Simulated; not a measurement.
# Scatterers in a linear Cu chain, part 2 of 6

Wanted: T(E), conductance and thermopower of the chain with each of a few defects.

DFT RPBE, plane waves, PAW; relaxation of a chain's period (the session's first sound run).

So far. Step 2 (Relaxing the period): The cell's length comes to 2.344 Å with no moment.

### Step 3. The wire at its relaxed period

This step: DFT RPBE, plane waves, PAW; channels and complex bands of a perfect chain.

At the relaxed period the Bloch states of the perfect chain are found at each energy: those that move forward count the open channels, and those that decay describe how a disturbance dies away inside the wire itself. An energy step of 0.035 eV is under the 0.039 eV that the program asks for its thermal average at 300 K.

Input file input.yaml:

```yaml
crystal:
  lattice:
    - [7.5, 0.0, 0.0]
    - [0.0, 7.5, 0.0]
    - [0.0, 0.0, 2.3442388205]
  atoms:
    - { symbol: Cu, position: [0.5, 0.5, 0.0] }
kpoints:
  mp_grid: { grid: [1, 1, 35] }
scf:
  occupations: { method: fermi_dirac, width: 0.05 }
hamiltonian:
  xc: rpbe
output:
  transmission:
    e_range: [-2, 2]
    de: 0.035
    kmesh: [1, 1]
    reduced_basis: true
    leads: [[0, 0]]
```

Run with:

```console
$ dft run input.yaml --threads 4 --pin off --max-ram 8192MiB --backend cpu --events-out ev --progress --plain --runs-dir out
```

Numbers of over 12 decimals in the logs are rounded to 6 here.

What it wrote:

```text
[...]
Crystal: 1 atoms, lattice volume = 131.863 Å³
Basis set: ecut = 420 eV, 2551 PW (Γ)
Bands: 14, of which v1, the nominal top of the filled ones, is band 10 counted from 1 (9 counted from 0)
Symmetry: 16 space group operations
[...]
k-points: 18 of 35
[...]
SCF iter   1: F=—  HF=-6628.668568 eV  |F-HF|=—  |Δ(HF+E_count)|=         —  Δρ=5.85e-3  dr2=2.84e-2  ethr=1.77e-3  ⟨swp⟩=5.1  Hψ=1428  notcnv=0
[...]
SCF iter   6: F=-6628.669560 eV  HF=-6628.669560 eV  |F-HF|=5.90e-8  |Δ(HF+E_count)|=   5.58e-8  Δρ=8.63e-6  dr2=5.63e-8  ethr=5.26e-10  ⟨swp⟩=5.8  Hψ=926  notcnv=0
SCF 1 converged in 6 iterations: F = -6628.669560 eV  dr2 = 5.63e-8
[...]
transmission: 3 of 18 steps passed
transmission: 6 of 18 steps passed
[...]
transmission: 18 of 18 steps passed
SCF converged after 6 iterations
Free energy (F): -6628.669560 eV
[...]
Internal energy: -6628.654912 eV  (E = F + TS)
E sigma→0 (E₀):  -6628.662236 eV
Entropy (-TS):   -0.014648 eV (-14.648 meV/atom)
Fermi energy:    -3.182590 eV
[...]
--- Band table (eV; the first three rows and the last of 18) ---
  k-point 0: bands = [... 6 lower, -3.9801, -3.9771, -3.2682, -3.2682, -0.0192, -0.0192, 1.2439, 2.5859]
  k-point 1: bands = [... 6 lower, -3.9773, -3.9744, -3.2869, -3.2869, 0.0136, 0.0136, 1.2652, 2.6076]
  k-point 2: bands = [... 6 lower, -3.9692, -3.9664, -3.3407, -3.3407, 0.1100, 0.1100, 1.3292, 2.6728]
  k-point 17: bands = [... 6 lower, -3.6435, -3.6431, -3.3269, 0.7662, 3.4686, 6.4543, 6.4543, 7.5886]
--- Transmission ---
  basis      : 497 plane waves across, 3 finite elements along
  points     : 1, standing for a mesh of 1 x 1
  filling    : by the input's occupations and mesh, since the crystals that have channels conduct as metals do. If one of these is a semiconductor, that mesh has misplaced its level
  energies   : 115 from -2.000000 to 1.990000 eV about the Fermi level, 0.035000 eV apart; the leads are filled to 0.000000 eV, and channels, transmission and decay are at -0.005000 eV
  crystal 0  : Cu1, at the sites [0, 0], period 2.3442 Å: whole cells are its period
    offset         : up to 0.0000 Å between an atom of the period and one for which it stands
    filled         : 41.8 meV over the level at which it is neutral
    channels       : 1.000000e0 a spin
    conductance    : 1.4797e14 S/m² at 300 K; may be off by some 0.0 % by where its bands' edges are placed, 23.8 % from the distance to neutral
```

Wall time 6.1 s (4 threads of Intel Xeon Platinum 8488C (Sapphire Rapids), shared host); peak memory 0.49 GiB.

This step gave:

```yaml
energy_at_zero_smearing: -6628.6622 eV
channels_at_the_energy_nearest_the_fermi_level_one_spin: 1
conductance_of_the_lead_as_this_run_defines_it: 1.074 G₀
band_gap: 0 eV
```

Open channels of the lead, one spin against energy, zero at the Fermi level:

```csv
energy (eV),"open channels of the lead, one spin"
-2.00,1
-1.90,1
-1.79,1
-1.69,1
-1.58,3
-1.48,3
-1.37,3
-1.23,3
-1.12,3
-1.02,3
-0.92,4
-0.81,4
-0.70,6
-0.60,6
-0.49,6
-0.39,4
-0.28,4
-0.18,4
-0.07,1
-0.01,1
0.07,1
0.17,1
0.28,1
0.38,1
0.48,1
0.59,1
0.69,1
0.80,1
0.91,1
1.01,1
1.11,1
1.22,1
1.36,1
1.47,1
1.57,1
1.68,1
1.78,1
1.89,1
1.99,1
```

The slowest values at each energy, most degenerate partners merged, listed up to 1.5 1/Å. Table of Im kz of the slowest decaying states by energy, zero at the Fermi level:

```csv
energy (eV),decay 1 (Å⁻¹),decay 2 (Å⁻¹),decay 3 (Å⁻¹),decay 4 (Å⁻¹)
-2.000,0.509,0.734,1.16,1.18
-1.790,0.363,0.662,1.09,1.11
-1.615,0.143,0.592,1.03,1.04
-1.405,0.491,0.928,0.938,1.28
-1.195,0.353,0.793,0.802,1.26
-0.985,0.0617,0.583,0.591,1.24
-0.810,0.162,0.181,1.22,1.25
-0.600,1.19,1.24,1.35,-
-0.390,0.379,0.380,1.17,1.22
-0.215,0.666,0.666,1.14,1.21
-0.005,0.155,0.256,0.854,0.854
0.205,0.279,0.406,0.984,0.984
0.415,0.346,0.509,1.06,1.08
0.590,0.383,0.577,1.04,1.15
0.800,0.412,0.646,1.01,1.13
1.010,0.43,0.704,0.978,1.12
1.185,0.437,0.746,0.952,1.11
1.395,0.439,0.791,0.921,1.10
1.605,0.432,0.832,0.888,1.07
1.815,0.419,0.853,0.868,1.04
```

By hand: the program gives 1.4797 × 10^14 S/m² over the cell's cross-section of 56.25 Å² = 5.625 × 10^-19 m², so one cell conducts 8.323 × 10^-5 S. Divided by G0 = 2e²/h = 7.748 × 10^-5 S this is 1.07 G0, a resistance of 12.0 kΩ.

At the computed energy nearest the Fermi level there are 1 channel a spin, and the thermal average gives 1.07 G₀.

### Step 4. Relaxation of the scattering region, 15 atoms, spin collinear, defect NO placed at the side, bridge site

This step: DFT RPBE, plane waves, PAW; relaxation of a junction in a chain, ends held.

System of this step: linear Cu chain, NO placed at the side, bridge site. The cell holds 15 atoms: 13 Cu, 1 N and 1 O. Cell: a = 7.500 Å, b = 7.500 Å, c = 30.475 Å, α = 90.0°, β = 90.0°, γ = 90.0°. Regions: held atoms, 7 atoms (7 Cu); free atoms, 8 atoms (6 Cu, 1 N and 1 O). Vacuum lies along a and b. The structure's axis is c.

8 atoms at the defect are free to relax, while 7 stay where the perfect chain has them, so that the ends still repeat as a lead.

Input file input.yaml:

```yaml
crystal:
  lattice:
    - [7.5, 0.0, 0.0]
    - [0.0, 7.5, 0.0]
    - [0.0, 0.0, 30.475104666]
  atoms:
    - { symbol: Cu, position: [0.5, 0.5, 0.0] }
    - { symbol: Cu, position: [0.5, 0.5, 0.076923077] }
    - { symbol: Cu, position: [0.5, 0.5, 0.153846154] }
    - { symbol: Cu, position: [0.5, 0.5, 0.230769231] }
    - { symbol: Cu, position: [0.5, 0.5, 0.307692308] }
    - { symbol: Cu, position: [0.5, 0.5, 0.384615385] }
    - { symbol: Cu, position: [0.5, 0.5, 0.461538462] }
    - { symbol: Cu, position: [0.5, 0.5, 0.538461538] }
    - { symbol: Cu, position: [0.5, 0.5, 0.615384615] }
    - { symbol: Cu, position: [0.5, 0.5, 0.692307692] }
    - { symbol: Cu, position: [0.5, 0.5, 0.769230769] }
    - { symbol: Cu, position: [0.5, 0.5, 0.846153846] }
    - { symbol: Cu, position: [0.5, 0.5, 0.923076923] }
    - { symbol: "N", position: [0.5, 0.705279346, 0.501820522], spin: 0.3 }
    - { symbol: O, position: [0.5, 0.861279346, 0.518227356], spin: 0.3 }
magnetization:
  spin_polarized: true
kpoints:
  mp_grid: { grid: [1, 1, 2] }
scf:
  occupations: { method: fermi_dirac, width: 0.05 }
hamiltonian:
  xc: rpbe
relax:
  constraints: [{ sites: [0, 1, 2, 3, 10, 11, 12] }]
  f_tol: 0.03
  max_steps: 40
```

What it wrote:

```text
[...]
Crystal: 15 atoms, lattice volume = 1714.225 Å³
Basis set: ecut = 420 eV, 33613 PW (Γ), exchange–correlation on 108×108×432 points (8 copies of the dense FFT grid, shifted against one another)
Bands: 156, of which v1, the nominal top of the filled ones, is band 129 counted from 1 (128 counted from 0)
Symmetry: 2 space group operations
[...]
k-points: 2
[...]
Starting moments: Σ|m| = 0.6 μB on 2 of 15 sites
[...]
SCF iter   1: F=—  HF=-87130.101010 eV  |F-HF|=—  |Δ(HF+E_count)|=         —  Δρ=3.22e-2 (↑2.90e-2 ↓3.22e-2)  dr2=5.64e1  dr2_m=1.09e-1  M=0.302 μB ∫|m|=0.369 μB  β_m=0.30  ethr=3.10e-3  ⟨swp⟩=7.5  Hψ=2834  notcnv=0  defer=13
[...]
SCF iter  16: F=—  HF=-87125.081628 eV  |F-HF|=—  |Δ(HF+E_count)|=   8.98e-3  Δρ=2.28e-3 (↑2.28e-3 ↓1.69e-3)  dr2=7.55e-1  dr2_m=7.94e-3  M=0.662 μB ∫|m|=1.121 μB  β_m=0.30  ethr=1.58e-5  ⟨swp⟩=2.8  Hψ=909  notcnv=0  defer=66
[...]
spin-set hold released at iteration 16 (site moments' squared step at or under half its running peak, from the soft ceiling on): the magnetisation degrees of freedom join the quasi-Newton model from the next iteration; the mixer history was flushed
SCF iter  17: F=—  HF=-87125.846078 eV  |F-HF|=—  |Δ(HF+E_count)|=   7.64e-1  Δρ=1.70e-2 (↑1.70e-2 ↓1.54e-2)  dr2=5.19e1  dr2_m=5.01e-2  M=1.130 μB ∫|m|=1.464 μB  β_m=0.06  ethr=1.58e-5  ⟨swp⟩=3.5  Hψ=1572  notcnv=0  defer=70  recentre
[...]
SCF iter  42: F=-87125.072012 eV  HF=-87125.072016 eV  |F-HF|=3.88e-6  |Δ(HF+E_count)|=   4.48e-8  Δρ=5.99e-6 (↑5.99e-6 ↓4.85e-6)  dr2=4.05e-6  dr2_m=1.74e-7  M=0.648 μB ∫|m|=1.338 μB  ethr=1.16e-9  ⟨swp⟩=2.0  Hψ=1110  notcnv=0
SCF 1 converged in 42 iterations: F = -87125.072012 eV  dr2 = 4.05e-6
[...]
relax step   1: F+E_penalty+E_count = -87125.07201229 eV  Δ(F+E_penalty+E_count) = +0.000e0 eV  max|allowed force component| = 3.264e0 eV/Å  Δτ_max = 0.0000 Å  (42 SCF iters, dr2 threshold 2.25e-5 eV, accepted)
[...]
Starting moments: Σ|m| = 0.6 μB on 2 of 15 sites; this step starts from the density that it was given
[...]
SCF iter  16: F=-87125.315891 eV  HF=-87125.315901 eV  |F-HF|=9.72e-6  |Δ(HF+E_count)|=   2.14e-6  Δρ=1.69e-5 (↑1.69e-5 ↓9.97e-6)  dr2=8.85e-6  dr2_m=3.96e-7  M=0.550 μB ∫|m|=1.164 μB  ethr=3.58e-9  ⟨swp⟩=1.0  Hψ=1498  notcnv=0
SCF 2 converged in 16 iterations: F = -87125.315891 eV  dr2 = 8.85e-6
relax step   2: F+E_penalty+E_count = -87125.31589140 eV  Δ(F+E_penalty+E_count) = -2.439e-1 eV  max|allowed force component| = 1.634e0 eV/Å  Δτ_max = 0.1230 Å  (16 SCF iters, dr2 threshold 1.00e-4 eV, accepted)
[...]
SCF iter  17: F=-87125.550720 eV  HF=-87125.550733 eV  |F-HF|=1.28e-5  |Δ(HF+E_count)|=   6.26e-7  Δρ=1.22e-5 (↑1.22e-5 ↓8.85e-6)  dr2=1.37e-5  dr2_m=4.14e-7  M=0.444 μB ∫|m|=0.923 μB  ethr=8.82e-9  ⟨swp⟩=1.2  Hψ=1278  notcnv=0
SCF 3 converged in 17 iterations: F = -87125.550720 eV  dr2 = 1.37e-5
relax step   3: F+E_penalty+E_count = -87125.55071984 eV  Δ(F+E_penalty+E_count) = -2.348e-1 eV  max|allowed force component| = 1.244e0 eV/Å  Δτ_max = 0.1930 Å  (17 SCF iters, dr2 threshold 1.00e-4 eV, accepted)
[... from here on, the SCF cycles and remarks between the steps are left out ...]
relax step   4: F+E_penalty+E_count = -87125.66406671 eV  Δ(F+E_penalty+E_count) = -1.133e-1 eV  max|allowed force component| = 2.994e-1 eV/Å  Δτ_max = 0.1988 Å  (20 SCF iters, dr2 threshold 1.00e-4 eV, accepted)
relax step   5: F+E_penalty+E_count = -87125.79047101 eV  Δ(F+E_penalty+E_count) = -1.264e-1 eV  max|allowed force component| = 3.232e-1 eV/Å  Δτ_max = 0.1919 Å  (21 SCF iters, dr2 threshold 5.60e-6 eV, accepted)
relax step   6: F+E_penalty+E_count = -87125.93011245 eV  Δ(F+E_penalty+E_count) = -1.396e-1 eV  max|allowed force component| = 4.432e-1 eV/Å  Δτ_max = 0.1921 Å  (19 SCF iters, dr2 threshold 6.53e-6 eV, accepted)
relax step   7: F+E_penalty+E_count = -87126.05934985 eV  Δ(F+E_penalty+E_count) = -1.292e-1 eV  max|allowed force component| = 3.303e-1 eV/Å  Δτ_max = 0.1950 Å  (16 SCF iters, dr2 threshold 1.00e-4 eV, accepted)
relax step   8: F+E_penalty+E_count = -87126.19724809 eV  Δ(F+E_penalty+E_count) = -1.379e-1 eV  max|allowed force component| = 3.241e-1 eV/Å  Δτ_max = 0.2000 Å  (20 SCF iters, dr2 threshold 6.06e-5 eV, accepted)
relax step   9: F+E_penalty+E_count = -87126.28162736 eV  Δ(F+E_penalty+E_count) = -8.438e-2 eV  max|allowed force component| = 1.205e-1 eV/Å  Δτ_max = 0.1947 Å  (10 SCF iters, dr2 threshold 5.84e-5 eV, accepted)
relax step  10: F+E_penalty+E_count = -87126.31890474 eV  Δ(F+E_penalty+E_count) = -3.728e-2 eV  max|allowed force component| = 6.415e-2 eV/Å  Δτ_max = 0.2000 Å  (14 SCF iters, dr2 threshold 2.01e-6 eV, accepted)
relax step  11: F+E_penalty+E_count = -87126.32634044 eV  Δ(F+E_penalty+E_count) = -7.436e-3 eV  max|allowed force component| = 2.841e-1 eV/Å  Δτ_max = 0.1343 Å  (17 SCF iters, accepted)
relax step  12: F+E_penalty+E_count = -87126.32943112 eV  Δ(F+E_penalty+E_count) = -3.091e-3 eV  max|allowed force component| = 2.823e-2 eV/Å  Δτ_max = 0.1139 Å  (9 SCF iters, dr2 threshold 2.29e-5 eV, accepted)
relax step  13: F+E_penalty+E_count = -87126.32944208 eV  Δ(F+E_penalty+E_count) = -1.096e-5 eV  max|allowed force component| = 2.802e-2 eV/Å  Δτ_max = 0.0000 Å  (7 SCF iters, accepted)
relax step  14: F+E_penalty+E_count = -87126.33117390 eV  Δ(F+E_penalty+E_count) = -1.732e-3 eV  max|allowed force component| = 8.797e-2 eV/Å  Δτ_max = 0.1058 Å  (18 SCF iters, accepted)
relax step  15: F+E_penalty+E_count = -87126.33201703 eV  Δ(F+E_penalty+E_count) = -8.431e-4 eV  max|allowed force component| = 5.097e-2 eV/Å  Δτ_max = 0.1073 Å  (14 SCF iters, dr2 threshold 7.62e-6 eV, accepted)
SCF iter   1: F=—  HF=-87126.333621 eV  |F-HF|=—  |Δ(HF+E_count)|=         —  Δρ=5.55e-4 (↑5.55e-4 ↓5.45e-4)  dr2=7.34e-3  dr2_m=1.33e-4  M=0.000 μB ∫|m|=0.004 μB  β_m=0.30  ethr=3.06e-5  ⟨swp⟩=3.5  Hψ=1134  notcnv=0  defer=68
[...]
SCF iter  13: F=-87126.332121 eV  HF=-87126.332121 eV  |F-HF|=2.26e-8  |Δ(HF+E_count)|=   1.38e-8  Δρ=4.99e-7 (↑4.73e-7 ↓4.99e-7)  dr2=1.51e-8  dr2_m=2.02e-10  M=0.000 μB ∫|m|=0.000 μB  ethr=1.25e-11  ⟨swp⟩=1.5  Hψ=1475  notcnv=0
[...]
SCF 16 converged in 13 iterations: F = -87126.332121 eV  dr2 = 1.51e-8
relax step  16: F+E_penalty+E_count = -87126.33212064 eV  Δ(F+E_penalty+E_count) = -1.036e-4 eV  max|allowed force component| = 1.323e-2 eV/Å  Δτ_max = 0.0227 Å  (13 SCF iters, accepted)
SCF converged after 13 iterations
Magnetization: 0.0000 μB (129.0000 up, 129.0000 down)
Absolute magnetization: 0.0002 μB (∫|ρ↑−ρ↓|, with the PAW one-centre terms)
[...]
Per-site moments (μB) at R_I (Å): [(-7.627360711715314e-6, 0.966999), (-9.02361921515616e-7, 0.966999), (-6.4548877771221166e-6, 0.966999), (-3.543237777070742e-6, 0.966999), (-1.3359237786463197e-6, 0.982138), (-3.761224500765703e-6, 0.977330), (2.1769857547158338e-6, 0.791587), (2.2508110741918994e-6, 0.792333), (-3.416850737644791e-6, 0.977876), (-1.0220922700847258e-6, 0.982665), (-2.9607521396614135e-6, 0.966999), (-6.244056471677838e-6, 0.966999), (-4.7132240081339927e-7, 0.966999), (1.2854995368658032e-5, 0.503693), (2.0470464430955637e-5, 0.503693)]
Free energy (F): -87126.332121 eV
[...]
Internal energy: -87126.204081 eV  (E = F + TS)
E sigma→0 (E₀):  -87126.268101 eV
Entropy (-TS):   -0.128039 eV (-8.536 meV/atom)
Fermi energy:    -2.813972 eV
[...]
--- Forces (eV/Å), atoms counted from 1 ---
  atom   1  Cu     0.00000000    -0.03451150    -0.00047316
  atom   2  Cu     0.00000000     0.01041647    -0.00544447
  atom   3  Cu     0.00000000     0.12335277     0.01685282
  atom   4  Cu     0.00000000    -0.11867993     0.33446735
  atom   5  Cu     0.00000000     0.00667247    -0.00283708
  atom   6  Cu     0.00000000    -0.00823290    -0.00068627
  atom   7  Cu     0.00000000     0.00200938    -0.00301946
  atom   8  Cu     0.00000000    -0.00383896    -0.00271359
  atom   9  Cu     0.00000000     0.00644743     0.00389728
  atom  10  Cu     0.00000000    -0.00716957    -0.00119603
  atom  11  Cu     0.00000000    -0.11303830    -0.33866414
  atom  12  Cu     0.00000000     0.12356309    -0.01857282
  atom  13  Cu     0.00000000     0.01020285     0.00655067
  atom  14  N      0.00000000     0.00732611     0.01322940
  atom  15  O      0.00000000    -0.00451982    -0.00138573
  max |Σ_I F_I| component: 4.75e-6 eV/Å
--- Relaxed structure (16 steps of the walk, 16 accepted, 0 SCFs on fresh bases) ---
  F+E_penalty+E_count = -87126.33212064 eV   max|allowed force component| = 1.323e-2 eV/Å
  atoms:
    - { symbol: Cu, position: [0.5, 0.5, 0.0] }
    - { symbol: Cu, position: [0.5, 0.5, 0.076923077] }
    - { symbol: Cu, position: [0.5, 0.5, 0.153846154] }
    - { symbol: Cu, position: [0.5, 0.5, 0.230769231] }
    - { symbol: Cu, position: [0.5, 0.634615, 0.301525] }
    - { symbol: Cu, position: [0.5, 0.494779, 0.371852] }
    - { symbol: Cu, position: [0.5, 0.628106, 0.442334] }
    - { symbol: Cu, position: [0.5, 0.629435, 0.557870] }
    - { symbol: Cu, position: [0.5, 0.495366, 0.628314] }
    - { symbol: Cu, position: [0.5, 0.636165, 0.698609] }
    - { symbol: Cu, position: [0.5, 0.5, 0.769230769] }
    - { symbol: Cu, position: [0.5, 0.5, 0.846153846] }
    - { symbol: Cu, position: [0.5, 0.5, 0.923076923] }
    - { symbol: N, position: [0.5, 0.730897, 0.499998] }
    - { symbol: O, position: [0.5, 0.893706, 0.499912] }
```

Wall time 5.9 min (4 threads); peak memory 4.2 GiB; 22 min of CPU time.

Step by step:

```csv
step,energy less that of the first step (eV),largest force component (eV/Å)
1,0.0000,3.2638
2,-0.2439,1.6342
3,-0.4787,1.2441
4,-0.5921,0.2994
5,-0.7185,0.3232
6,-0.8581,0.4432
7,-0.9873,0.3303
8,-1.1252,0.3241
9,-1.2096,0.1205
10,-1.2469,0.0641
11,-1.2543,0.2841
12,-1.2574,0.0282
13,-1.2574,0.0280
14,-1.2592,0.0880
15,-1.2600,0.0510
16,-1.2601,0.0132
```

The run keeps the 2 symmetry operations that it works with, so distortions that break them were not tested.

The atoms that moved most (Å):

```csv
atom,dx,dy,dz,length
Cu8,0.000,0.971,0.591,1.137
Cu7,0.000,0.961,-0.585,1.125
Cu10,0.000,1.021,0.192,1.039
Cu5,0.000,1.010,-0.188,1.027
O15,0.000,0.243,-0.558,0.609
Cu9,0.000,-0.035,0.394,0.396
Cu6,0.000,-0.039,-0.389,0.391
N14,0.000,0.192,-0.056,0.200
```

The relaxed structure:

```cif
data_structure
_symmetry_space_group_name_H-M 'P 1'
_symmetry_Int_Tables_number 1
_cell_length_a 7.5000
_cell_length_b 7.5000
_cell_length_c 30.4751
_cell_angle_alpha 90.000
_cell_angle_beta 90.000
_cell_angle_gamma 90.000
_cell_volume 1714.22
loop_
_atom_site_label
_atom_site_type_symbol
_atom_site_fract_x
_atom_site_fract_y
_atom_site_fract_z
_atom_site_occupancy
Cu1 Cu 0.50000 0.50000 0.00000 1
Cu2 Cu 0.50000 0.50000 0.07692 1
Cu3 Cu 0.50000 0.50000 0.15385 1
Cu4 Cu 0.50000 0.50000 0.23077 1
Cu5 Cu 0.50000 0.63461 0.30152 1
Cu6 Cu 0.50000 0.49478 0.37185 1
Cu7 Cu 0.50000 0.62811 0.44233 1
Cu8 Cu 0.50000 0.62944 0.55787 1
Cu9 Cu 0.50000 0.49537 0.62831 1
Cu10 Cu 0.50000 0.63616 0.69861 1
Cu11 Cu 0.50000 0.50000 0.76923 1
Cu12 Cu 0.50000 0.50000 0.84615 1
Cu13 Cu 0.50000 0.50000 0.92308 1
N14 N 0.50000 0.73090 0.50000 1
O15 O 0.50000 0.89371 0.49991 1
```

Numbers from this step:

```
energy at zero smearing : -87126.2681 eV
```

The largest force component on a free atom ends at 0.013 eV/Å, under the limit of 0.03. N ends nearest to O at 1.22 Å, Cu at 1.92 Å and Cu at 1.92 Å. 4 atoms of the wire itself, hydrogen apart, moved by over 0.45 Å, up to 1.14 Å.

(Part 2 of 6 ends here.)

[Logs are printed without paths, hosts, clocks, repeated set-up lines and the standing remarks that a program may print on its own settings, such as how far it seeks lower states.]

[Hosts, paths, dates, database ids (printed as entryN), source tags and the programs' standing remarks are cut or masked in the printed files.]
